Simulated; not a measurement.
**Offsets and T(E) for ZnSe/CdS**

Aim: the band alignment of ZnSe/CdS and what a thin layer of the second crystal passes. The lead is ZnSe zinc blende(111) and the layer set into it CdS zinc blende(111), on a common net of side 4.2 Å (+3.5 % and +0.0 % against typed lattice constants near PBE's). Layer spacings come from each crystal relaxed along the normal on that net, and the joins take bond lengths estimated from both crystals. The first steps treat the bulk crystals alone. PBEsol has lattice constants of its own, so the true strain differs.

Program: an electronic-structure code. Level of theory: PBEsol DFT, plane waves, PAW files, in the first sound run; inputs show where later runs differ. Results are calculated unless marked as measured.

Report form: the programs' logs are mostly left out.

## (1) Starting point

Symmetry: F-43m, No. 216, cubic system. The conventional cell has a = 5.940 Å, b = 5.940 Å, c = 5.940 Å, α = 90.00°, β = 90.00°, γ = 90.00°. Cd has 4 S at 2.57 Å nearest. Nearest to S lie 4 Cd at 2.57 Å. Farther neighbours and most contacts between anions are not listed.

## (2) Relaxing along the normal, strain -0.0001, crystal CdS zinc blende(111)

The crystal is held to the common net and relaxed along the normal.

input.yaml

```yaml
crystal:
  lattice:
    - [4.2, 0.0, 0.0]
    - [-2.1, 3.6373066959, 0.0]
    - [0.0, 0.0, 10.288749211]
  atoms:
    - { symbol: Cd, position: [0.0, 0.0, 0.0] }
    - { symbol: S, position: [0.0, 0.0, 0.25] }
    - { symbol: Cd, position: [0.3333333333, 0.6666666667, 0.3333333333] }
    - { symbol: S, position: [0.3333333333, 0.6666666667, 0.5833333333] }
    - { symbol: Cd, position: [0.6666666667, 0.3333333333, 0.6666666667] }
    - { symbol: S, position: [0.6666666667, 0.3333333333, 0.9166666667] }
kpoints:
  mp_grid: { grid: [6, 6, 4] }
scf:
  occupations: { method: fixed }
  max_iter: 120
hamiltonian:
  xc: pbesol
output: {}
relax:
  f_tol: 0.01
  max_steps: 40
  cell: { fix: [a, b, angles] }
```

Command:

```sh
> dft run input.yaml --threads 4 --pin off --max-ram 10240MiB --backend cpu --events-out ev --progress --plain --runs-dir out
```

Wall time 12 s (4 threads of Arm Neoverse V2, shared host); peak memory 0.5 GiB.

Step by step:

| step | energy less that of the first step (eV) | largest force component (eV/Å) | pressure (GPa) | volume (Å³) |
| --- | --- | --- | --- | --- |
| 1 | 0.0000 | 0.0013 | -3.16 | 157.18 |
| 2 | -0.0583 | 0.0391 | -1.28 | 151.39 |
| 3 | -0.0587 | 0.0121 | -1.31 | 151.44 |
| 4 | -0.0588 | 0.0003 | -1.30 | 151.38 |
| 5* | -0.0580 | 0.0003 | -1.30 | 151.38 |

Relaxation steps marked * repeat the geometry before them on a plane-wave basis chosen anew for their cell, so energy and pressure can jump there.

The run keeps the 18 symmetry operations that it works with, so distortions that break them were not tested.

```
     cell as run  before  after  change
           a (Å)   4.200  4.200  +0.0 %
           b (Å)   4.200  4.200  +0.0 %
           c (Å)  10.289  9.909  -3.7 %
volume (Å³/atom)   26.20  25.23  -3.7 %
```

The atoms that moved most (Å, as changes of fractional coordinates times the final cell):

| atom | dx | dy | dz | length |
| --- | --- | --- | --- | --- |
| S6 | 0.000 | 0.000 | 0.027 | 0.027 |
| Cd1 | 0.000 | 0.000 | -0.027 | 0.027 |
| Cd3 | 0.000 | 0.000 | -0.027 | 0.027 |
| S2 | 0.000 | 0.000 | 0.027 | 0.027 |
| Cd5 | 0.000 | 0.000 | -0.027 | 0.027 |
| S4 | 0.000 | 0.000 | 0.027 | 0.027 |

Final coordinates:

```xyz
6
Lattice="4.2000 0.0000 0.0000 -2.1000 3.6373 0.0000 0.0000 0.0000 9.9095" Properties=species:S:1:pos:R:3 pbc="T T T"
Cd    0.0000    0.0000   -0.0269
S     0.0000    0.0000    2.5042
Cd    0.0000    2.4249    3.2763
S     0.0000    2.4249    5.8074
Cd    2.1000    1.2124    6.5795
S     2.1000    1.2124    9.1105
```

Numbers from this step:

- free energy: -27210.6303 eV
- Fermi energy: 6.646 eV
- pressure: -1.295 GPa

The relaxation ends with a largest force component of 2.9e-4 eV/Å.

## (3) The bulk crystal and its band edges, strain -0.0001, crystal CdS zinc blende(111)

The band edges of this cell are searched, off the mesh as well.

input.yaml

```yaml
crystal:
  lattice:
    - [4.2, 0.0, 0.0]
    - [-2.1, 3.6373066959, 0.0]
    - [0.0, 0.0, 9.9094691574]
  atoms:
    - { symbol: Cd, position: [0.0, 0.0, -0.0027106778] }
    - { symbol: S, position: [0.0, 0.0, 0.2527106778] }
    - { symbol: Cd, position: [0.3333333333, 0.6666666667, 0.3306226555] }
    - { symbol: S, position: [0.3333333333, 0.6666666667, 0.5860440112] }
    - { symbol: Cd, position: [0.6666666667, 0.3333333333, 0.6639559888] }
    - { symbol: S, position: [0.6666666667, 0.3333333333, 0.9193773445] }
kpoints:
  mp_grid: { grid: [8, 8, 4] }
  band_path: { path: [VBM, CBM], npoints: 24 }
scf:
  occupations: { method: fixed }
  max_iter: 120
hamiltonian:
  xc: pbesol
output:
  eigenvalues: true
checkpoint:
  write: CdS.run
  compress: false
  write_wavefunctions: false
```

Wall time 15 s (4 threads); peak memory 0.5 GiB; 58 s of CPU time.

This step gave:

```yaml
free_energy: -27210.6337 eV
fermi_energy: 6.645 eV
gap_on_the_k_mesh: 0.8763 eV
gap_on_path: 0.8763 eV, by band count; negative where bands overlap
edge_places_on_path: 0, 0 1/A along the path
```

Levels at VBM (eV): -7.75, -7.75, -7.72, -7.65, -7.65, -7.65, -7.65, -7.28, -7.28, -7.26, -7.26, -7.26, -7.26, -7.26, -7.26, -3.35, -3.35, -0.72, -0.72, -0.72, -0.72, -0.12, -0.12, 0.00, 0.88, 2.59, 2.59, 6.20, 6.20, 6.58, 6.58, 6.68.

The searched edges give 0.876 eV, as on the mesh.

## (4) Relaxing along the normal, strain 0.0348, crystal ZnSe zinc blende(111)

System of this step: ZnSe. It takes space group R3m (No. 160, trigonal). Conventional cell: a = 4.200 Å, b = 4.200 Å, c = 9.700 Å, α = 90.00°, β = 90.00°, γ = 120.00°. Zn has 4 Se at 2.42 to 2.56 Å nearest. Nearest to Se lie 4 Zn at 2.42 to 2.56 Å. Farther neighbours and most contacts between anions are not listed.

input.yaml

```yaml
crystal:
  lattice:
    - [4.2, 0.0, 0.0]
    - [-2.1, 3.6373066959, 0.0]
    - [0.0, 0.0, 9.6998519365]
  atoms:
    - { symbol: Zn, position: [0.0, 0.0, 0.0] }
    - { symbol: Se, position: [0.0, 0.0, 0.25] }
    - { symbol: Zn, position: [0.3333333333, 0.6666666667, 0.3333333333] }
    - { symbol: Se, position: [0.3333333333, 0.6666666667, 0.5833333333] }
    - { symbol: Zn, position: [0.6666666667, 0.3333333333, 0.6666666667] }
    - { symbol: Se, position: [0.6666666667, 0.3333333333, 0.9166666667] }
kpoints:
  mp_grid: { grid: [6, 6, 4] }
scf:
  occupations: { method: fixed }
  max_iter: 120
hamiltonian:
  xc: pbesol
output: {}
relax:
  f_tol: 0.01
  max_steps: 40
  cell: { fix: [a, b, angles] }
```

Elapsed: 15 s, on 4 threads; peak memory 0.51 GiB; 58 s of CPU time.

Relaxation path:

```
step  energy less that of the first step (eV)  largest force component (eV/Å)  pressure (GPa)  volume (Å³)
   1                                   0.0000                          0.2592           -4.86       148.18
   2                                  -0.0492                          0.0937           -3.73       143.87
   3                                  -0.0510                          0.0462           -3.81       143.97
   4                                  -0.0516                          0.0001           -3.92       144.13
  5*                                  -0.0505                          0.0000           -3.92       144.13
```

Relaxation steps marked * repeat the geometry before them on a plane-wave basis chosen anew for their cell, so energy and pressure can jump there.

The run keeps the 18 symmetry operations that it works with, so distortions that break them were not tested.

```csv
"conventional cell, symmetrised",before,after,change
a (Å),4.200,4.200,+0.0 %
b (Å),4.200,4.200,+0.0 %
c (Å),9.700,9.435,-2.7 %
volume (Å³/atom),24.70,24.02,-2.7 %
```

The atoms that moved most (Å, as changes of fractional coordinates times the final cell):

```
atom     dx     dy      dz  length
 Zn5  0.000  0.000  -0.042   0.042
 Se2  0.000  0.000   0.042   0.042
 Se6  0.000  0.000   0.042   0.042
 Se4  0.000  0.000   0.042   0.042
 Zn3  0.000  0.000  -0.042   0.042
 Zn1  0.000  0.000  -0.042   0.042
```

Final coordinates:

```xyz
6
Lattice="4.2000 0.0000 0.0000 -2.1000 3.6373 0.0000 0.0000 0.0000 9.4349" Properties=species:S:1:pos:R:3 pbc="T T T"
Zn    0.0000    0.0000   -0.0422
Se    0.0000    0.0000    2.4009
Zn    0.0000    2.4249    3.1028
Se    0.0000    2.4249    5.5458
Zn    2.1000    1.2124    6.2478
Se    2.1000    1.2124    8.6908
```

This step gave:

```yaml
free_energy: -26119.0679 eV
fermi_energy: 6.105 eV
pressure: -3.918 GPa
```

The relaxation ends with a largest force component of 1.1e-5 eV/Å.

## (5) Band edges, strain 0.0348, crystal ZnSe zinc blende(111)

The band edges of the next crystal.

input.yaml

```yaml
crystal:
  lattice:
    - [4.2, 0.0, 0.0]
    - [-2.1, 3.6373066959, 0.0]
    - [0.0, 0.0, 9.4348693311]
  atoms:
    - { symbol: Zn, position: [0.0, 0.0, -0.0044687963] }
    - { symbol: Se, position: [0.0, 0.0, 0.2544687963] }
    - { symbol: Zn, position: [0.3333333333, 0.6666666667, 0.328864537] }
    - { symbol: Se, position: [0.3333333333, 0.6666666667, 0.5878021296] }
    - { symbol: Zn, position: [0.6666666667, 0.3333333333, 0.6621978704] }
    - { symbol: Se, position: [0.6666666667, 0.3333333333, 0.921135463] }
kpoints:
  mp_grid: { grid: [8, 8, 4] }
  band_path: { path: [VBM, CBM], npoints: 24 }
scf:
  occupations: { method: fixed }
  max_iter: 120
hamiltonian:
  xc: pbesol
output:
  eigenvalues: true
checkpoint:
  write: ZnSe.run
  compress: false
  write_wavefunctions: false
```

Elapsed: 21 s, on 4 threads; peak memory 0.52 GiB.

This step gave:

| Item | Value |
| --- | --- |
| free energy | -26119.0736 eV |
| Fermi energy | 6.104 eV |
| gap on the k-mesh | 0.7541 eV |
| gap on path | 0.7411 eV, by band count; negative where bands overlap |
| edge places on path | 0, 0.06233 1/A along the path |

The electronic bands at the labelled points (eV, zero at the Fermi level (highest filled level under fixed occupations); v1 is the highest filled band, c1 the lowest empty one):

```csv
point,v4,v3,v2,v1,c1,c2,c3,c4
VBM,-1.01,-0.48,-0.31,0.01,0.91,1.93,1.93,5.28
halfway,-1.02,-0.35,-0.30,0.01,0.80,1.87,1.87,5.29
CBM,-1.05,-0.29,-0.29,0.00,0.75,1.85,1.85,5.29
```

The searched edges give 0.741 eV, against 0.754 eV on the mesh.

## (6) T(E) of the stack, stack ZnSe 10 / CdS 2, barrier thickness 3.44 Å

This step: PBEsol DFT, plane waves, PAW files; ballistic transmission by layer matching, the first crystal as both leads.

System of this step: ZnSe (10) / CdS (2). The cell holds 12 atoms: 5 Se, 5 Zn, 1 S and 1 Cd. Its edges and angles: a = 4.200 Å, b = 4.200 Å, c = 19.028 Å, α = 90.0°, β = 90.0°, γ = 120.0°. Regions: 0: ZnSe, 10 atoms (5 Se and 5 Zn); 1: CdS, 2 atoms (1 S and 1 Cd). The structure's axis is c.

The layer is set into the first crystal, whose middle serves as both leads. T(E) is solved over a window about the lead's gap, at the wavevectors (0, 0) and (-0.0417, 0.0208).

input.yaml

```yaml
crystal:
  lattice:
    - [4.2, 0.0, 0.0]
    - [-2.1, 3.6373066959, 0.0]
    - [0.0, 0.0, 19.0279386043]
  atoms:
    - { symbol: Se, position: [0.0, 0.0, 0.0] }
    - { symbol: Zn, position: [0.3333333333, 0.6666666667, 0.036888604] }
    - { symbol: Se, position: [0.3333333333, 0.6666666667, 0.1652809855] }
    - { symbol: Zn, position: [0.6666666667, 0.3333333333, 0.2021695895] }
    - { symbol: Se, position: [0.6666666667, 0.3333333333, 0.3305619709] }
    - { symbol: Zn, position: [0.0, 0.0, 0.3674505749] }
    - { symbol: Se, position: [0.0, 0.0, 0.4958429564] }
    - { symbol: Zn, position: [0.3333333333, 0.6666666667, 0.5327315604] }
    - { symbol: Se, position: [0.3333333333, 0.6666666667, 0.6611239418] }
    - { symbol: Zn, position: [0.6666666667, 0.3333333333, 0.6980125458] }
    - { symbol: S, position: [0.6666666667, 0.3333333333, 0.8189960242] }
    - { symbol: Cd, position: [0.0, 0.0, 0.8595714305] }
kpoints:
  mp_grid: { grid: [8, 8, 1] }
scf:
  occupations: { method: fermi_dirac, width: 0.02585 }
  max_iter: 120
hamiltonian:
  xc: pbesol
output:
  eigenvalues: true
  transmission:
    leads: [[4, 6]]
    kpoints: [[0.0, 0.0], [-0.0417, 0.0208]]
    e_range: [-1.87, 2.33]
    de: 0.05
  write_potential: true
  write_density: true
  volumetric_format: npy
```

Run time: 16 s. Hardware: 4 threads; peak memory 0.97 GiB.

Numbers from this step:

| Property | Result |
| --- | --- |
| free energy | -52602.0384 eV |
| Fermi energy | 6.582 eV |
| potential step in the lower lead | 20.8 meV |
| slowest decay in the lead, at its filling level | 0.0594 Å⁻¹ |

One spin. The transmission, mean over the listed wavevectors by energy, zero at the Fermi level:

energy (eV), transmission, mean over the listed wavevectors and a bar:
```
    -1.87       0.94 #############
    -1.77       0.94 #############
    -1.62       0.98 #############
    -1.52       1.40 ###################
    -1.42       1.77 ########################
    -1.32       1.96 ###########################
    -1.17       2.10 ############################
    -1.07       2.16 #############################
    -0.97       2.21 ##############################
    -0.92       2.22 ##############################
    -0.87       2.21 ##############################
    -0.72       1.83 #########################
    -0.62       1.23 #################
    -0.52       0.91 ############
    -0.37       0.77 ##########
    -0.27       0.00 
    -0.17       0.00 
    -0.07       0.00 
    -0.02       0.00 
     0.08       0.00 
     0.18       0.00 
     0.28       0.00 
     0.38       0.00 
     0.53       0.48 ######
     0.63       0.89 ############
     0.73       0.98 #############
     0.83       0.99 #############
     0.98       1.00 #############
     1.08       0.99 #############
     1.18       0.99 #############
     1.33       0.97 #############
     1.43       1.00 #############
     1.53       1.02 ##############
     1.63       0.98 #############
     1.78       0.22 ###
     1.88       0.00 
     1.98       0.00 
     2.08       0.00 
     2.23       0.00 
     2.33       0.00
```

Lower lead, k parallel (0, 0); values up to 1.5 1/Å, a degenerate pair printed once or twice; energies at which all values exceed this have no row. The Im kz of the slowest decaying states by energy, zero at the Fermi level:

| energy (eV) | decay 1 (Å⁻¹) | decay 2 (Å⁻¹) | decay 3 (Å⁻¹) | decay 4 (Å⁻¹) |
| --- | --- | --- | --- | --- |
| -1.820 | 0.366 | 1.12 | 1.25 | - |
| -1.620 | 0.186 | 1.08 | 1.23 | - |
| -1.420 | 1.04 | 1.22 | - | - |
| -1.220 | 1.00 | 1.20 | - | - |
| -1.020 | 0.961 | 1.18 | - | - |
| -0.820 | 0.917 | 1.16 | - | - |
| -0.620 | 0.870 | 1.15 | - | - |
| -0.420 | 0.231 | 0.822 | 1.13 | - |
| -0.220 | 0.0388 | 0.318 | 0.771 | 1.12 |
| -0.020 | 0.0594 | 0.374 | 0.719 | 1.10 |
| 0.180 | 0.0591 | 0.414 | 0.663 | 1.08 |
| 0.380 | 0.0353 | 0.444 | 0.603 | 1.06 |
| 0.580 | 0.466 | 0.537 | 1.05 | 1.45 |
| 0.780 | 0.461 | 0.483 | 1.03 | 1.40 |
| 0.980 | 0.370 | 0.495 | 1.01 | 1.35 |
| 1.180 | 0.240 | 0.504 | 0.991 | 1.32 |
| 1.380 | 0.509 | 0.971 | 1.29 | - |
| 1.580 | 0.512 | 0.951 | 1.26 | - |
| 1.780 | 0.0813 | 0.512 | 0.931 | 1.23 |
| 1.980 | 0.172 | 0.510 | 0.909 | 1.20 |
| 2.180 | 0.215 | 0.506 | 0.887 | 1.18 |

Lower lead, k parallel (0, 0). Re kz of states that move upwards against energy, zero at the Fermi level:

| energy (eV) | channel 1 (Å⁻¹) | channel 2 (Å⁻¹) | channel 3 (Å⁻¹) |
| --- | --- | --- | --- |
| -1.820 | -0.286 | - | - |
| -1.620 | -0.255 | - | - |
| -1.420 | -0.728 | -0.728 | -0.224 |
| -1.220 | -0.559 | -0.559 | -0.192 |
| -1.020 | -0.422 | -0.422 | -0.160 |
| -0.820 | -0.284 | -0.284 | -0.127 |
| -0.620 | -0.0915 | -0.0760 | -0.0760 |
| -0.420 | -0.0498 | - | - |
| -0.220 | - | - | - |
| -0.020 | - | - | - |
| 0.180 | - | - | - |
| 0.380 | - | - | - |
| 0.580 | 0.0585 | - | - |
| 0.780 | 0.104 | - | - |
| 0.980 | 0.147 | - | - |
| 1.180 | 0.192 | - | - |
| 1.380 | -0.832 | 0.243 | - |
| 1.580 | -0.637 | 0.310 | - |
| 1.780 | - | - | - |

Lower lead, k parallel (-0.0417, 0.0208); values up to 1.5 1/Å, a degenerate pair printed once or twice; energies at which all values exceed this have no row. The Im kz of the slowest decaying states by energy, zero at the Fermi level:

| energy (eV) | decay 1 (Å⁻¹) | decay 2 (Å⁻¹) | decay 3 (Å⁻¹) | decay 4 (Å⁻¹) |
| --- | --- | --- | --- | --- |
| -1.820 | 0.325 | 0.325 | 1.12 | 1.27 |
| -1.620 | 0.117 | 1.09 | 1.25 | 1.25 |
| -1.420 | 1.05 | 1.23 | 1.23 | - |
| -1.220 | 1.01 | 1.21 | 1.21 | - |
| -1.020 | 0.975 | 1.19 | 1.19 | - |
| -0.820 | 0.933 | 1.17 | 1.17 | - |
| -0.620 | 5.9e-4 | 0.117 | 0.889 | 1.16 |
| -0.420 | 0.241 | 0.241 | 0.843 | 1.14 |
| -0.220 | 0.0463 | 0.319 | 0.319 | 0.795 |
| -0.020 | 0.0751 | 0.372 | 0.372 | 0.743 |
| 0.180 | 0.0803 | 0.411 | 0.411 | 0.689 |
| 0.380 | 0.0692 | 0.439 | 0.439 | 0.631 |
| 0.580 | 0.0248 | 0.461 | 0.461 | 0.568 |
| 0.780 | 0.478 | 0.478 | 0.497 | 1.03 |
| 0.980 | 0.412 | 0.490 | 0.490 | 1.01 |
| 1.180 | 0.302 | 0.499 | 0.499 | 0.991 |
| 1.380 | 0.0872 | 0.505 | 0.505 | 0.971 |
| 1.580 | 0.508 | 0.508 | 0.951 | 0.951 |
| 1.780 | 0.509 | 0.509 | 0.930 | 0.930 |
| 1.980 | 0.152 | 0.152 | 0.507 | 0.507 |
| 2.180 | 0.204 | 0.504 | 0.504 | 0.886 |

Lower lead, k parallel (-0.0417, 0.0208). Re kz of states that move upwards against energy, zero at the Fermi level:

```csv
energy (eV),channel 1 (Å⁻¹),channel 2 (Å⁻¹),channel 3 (Å⁻¹)
-1.820,-0.278,-,-
-1.620,-0.938,-0.244,-
-1.420,-0.751,-0.625,-0.209
-1.220,-0.594,-0.477,-0.172
-1.020,-0.461,-0.352,-0.128
-0.820,-0.327,-0.231,-0.0481
-0.620,-0.165,-,-
-0.420,-0.0723,-,-
-0.220,-,-,-
-0.020,-,-,-
0.180,-,-,-
0.380,-,-,-
0.580,-,-,-
0.780,0.0795,-,-
0.980,0.128,-,-
1.180,0.175,-,-
1.380,0.226,-,-
1.580,-0.701,0.287,-
1.780,-0.506,0.399,-
1.980,-,-,-
```

At the listed wavevectors the lead's channels close after -0.32 eV and open again at +0.48 eV (grid energies). At +0.68 eV, 0.2 eV over the upper of these grid energies, the mean transmission is 0.96, and at -0.52 eV it is 0.91. In the worse lead the potential repeats within 21 meV, which the program lets pass.

[end of part 1 of 3]

[Logs are printed without paths, hosts, clocks, repeated set-up lines and the standing remarks that a program may print on its own settings, such as how far it seeks lower states.]

[Hosts, paths, dates, database ids (printed as entryN), source tags and the programs' standing remarks are cut or masked in the printed files.]
